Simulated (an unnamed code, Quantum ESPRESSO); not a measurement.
## ZrO2 (fluorite): bulk modulus from a few volumes

How stiff is fluorite ZrO2 under hydrostatic load? Each row scales the relaxed cell evenly and relaxes the atoms. The symmetry of the cell is held, so distortions that would lower it, which this phase may prefer, aren't tested. The phase is followed to these pressures whether or not it stays the stable one.

Calculated with Quantum ESPRESSO 7.5, PBEsol, PseudoDojo 0.4.1 norm-conserving potentials, cutoff 1170 eV, Fermi–Dirac smearing 0.02 eV, k-mesh 10×10×10, no spin polarisation, no spin-orbit coupling in one row; meshes follow the cell at fixed spacing.

Reference cell, relaxed at zero pressure with PBEsol (Fm-3m): a = 3.5793 Å, b = 3.5793 Å, c = 3.5793 Å, α = 60.00°, β = 60.00°, γ = 60.00°.

```
atom       x       y       z
  Zr  0.0000  0.0000  0.0000
   O  0.2500  0.2500  0.2500
   O  0.7500  0.7500  0.7500
```

| V (Å³/atom) | V/V0 | P (GPa) | E − E0 (meV/atom) |
| --- | --- | --- | --- |
| 10.1596 | 0.9400 | 17.943 | 34.5 |
| 10.3757 | 0.9600 | 11.321 | 14.8 |
| 11.0242 | 1.0200 | −4.855 | 3.3 |
| 11.2404 | 1.0400 | −9.216 | 12.8 |
| 11.4565 | 1.0600 | −13.142 | 27.9 |

V0 = 10.8080 Å³ an atom, where the residual pressure P0 is −0.014 GPa. **Question.** Fit the Birch–Murnaghan law and give the pressure and the energy at V = 10.5919 Å³ an atom, a row left out above.

With the Eulerian strain f = ½[(V0/V)^(2/3) − 1] and F = (P − P0)/[3f(1 + 2f)^(5/2)], the third-order law is the line F = B0 + (3/2) B0 (B′ − 4) f.

```
       f  F (GPa)
 0.02105   256.45
 0.01379   255.90
−0.00656   254.29
−0.01291   253.72
−0.01905   253.12
```

A straight line through the 5 rows: the means are −0.000736 for f and 254.7 for F, Σ(Δx)² = 0.001203 and ΣΔxΔy = 0.09881, so the slope is 0.09881/0.001203 = 82.126 and the intercept 254.7 − (82.126)(−0.000736) = 254.76.

Hence B0 = 254.8 GPa and B′ = 4 + (82.1)/(1.5 × 254.8) = 4.21. For the withheld volume f = 0.00678, F = 255.31 GPa and P = 5.36 GPa. The run itself gives 5.36 GPa, so the estimate misses by 0.00 GPa, a rounding's worth.

Integrating the same law gives E − E0 = (9/2) B0 V0 f²[1 + (B′ − 4) f] + P0(V0 − V), with 1 GPa Å³ = 6.2415 meV: 3.5 meV an atom. The run itself gives 3.6 meV, so the estimate misses by 0.1 meV, a rounding's worth.

The same fit over all rows at other levels or in other programs gives B0 = 255 GPa with PBEsol (Quantum ESPRESSO, GBRV), 257 GPa with r2SCAN (unnamed code) and 271 GPa with LDA (Quantum ESPRESSO, GBRV).

Wall times in the study that this comes from, which may hold more runs than are used here (ZrO2, 3 atoms), on shared hosts:

| program | run | level | k-mesh | cutoff | hardware | runs | wall time |
| --- | --- | --- | --- | --- | --- | --- | --- |
| unnamed code | cell relaxation | r2SCAN | 9×9×9 | 600 eV | 4 threads of Arm Neoverse V1 | 1 | 4.5 s |
| unnamed code | relaxation of atoms and bands | r2SCAN | 9×9×9 | 600 eV | 4 threads of Arm Neoverse V1 | 7 | 3.5 to 4.3 s each |

[Logs are printed without paths, hosts, clocks, repeated set-up lines and the standing remarks that a program may print on its own settings, such as how far it seeks lower states.]
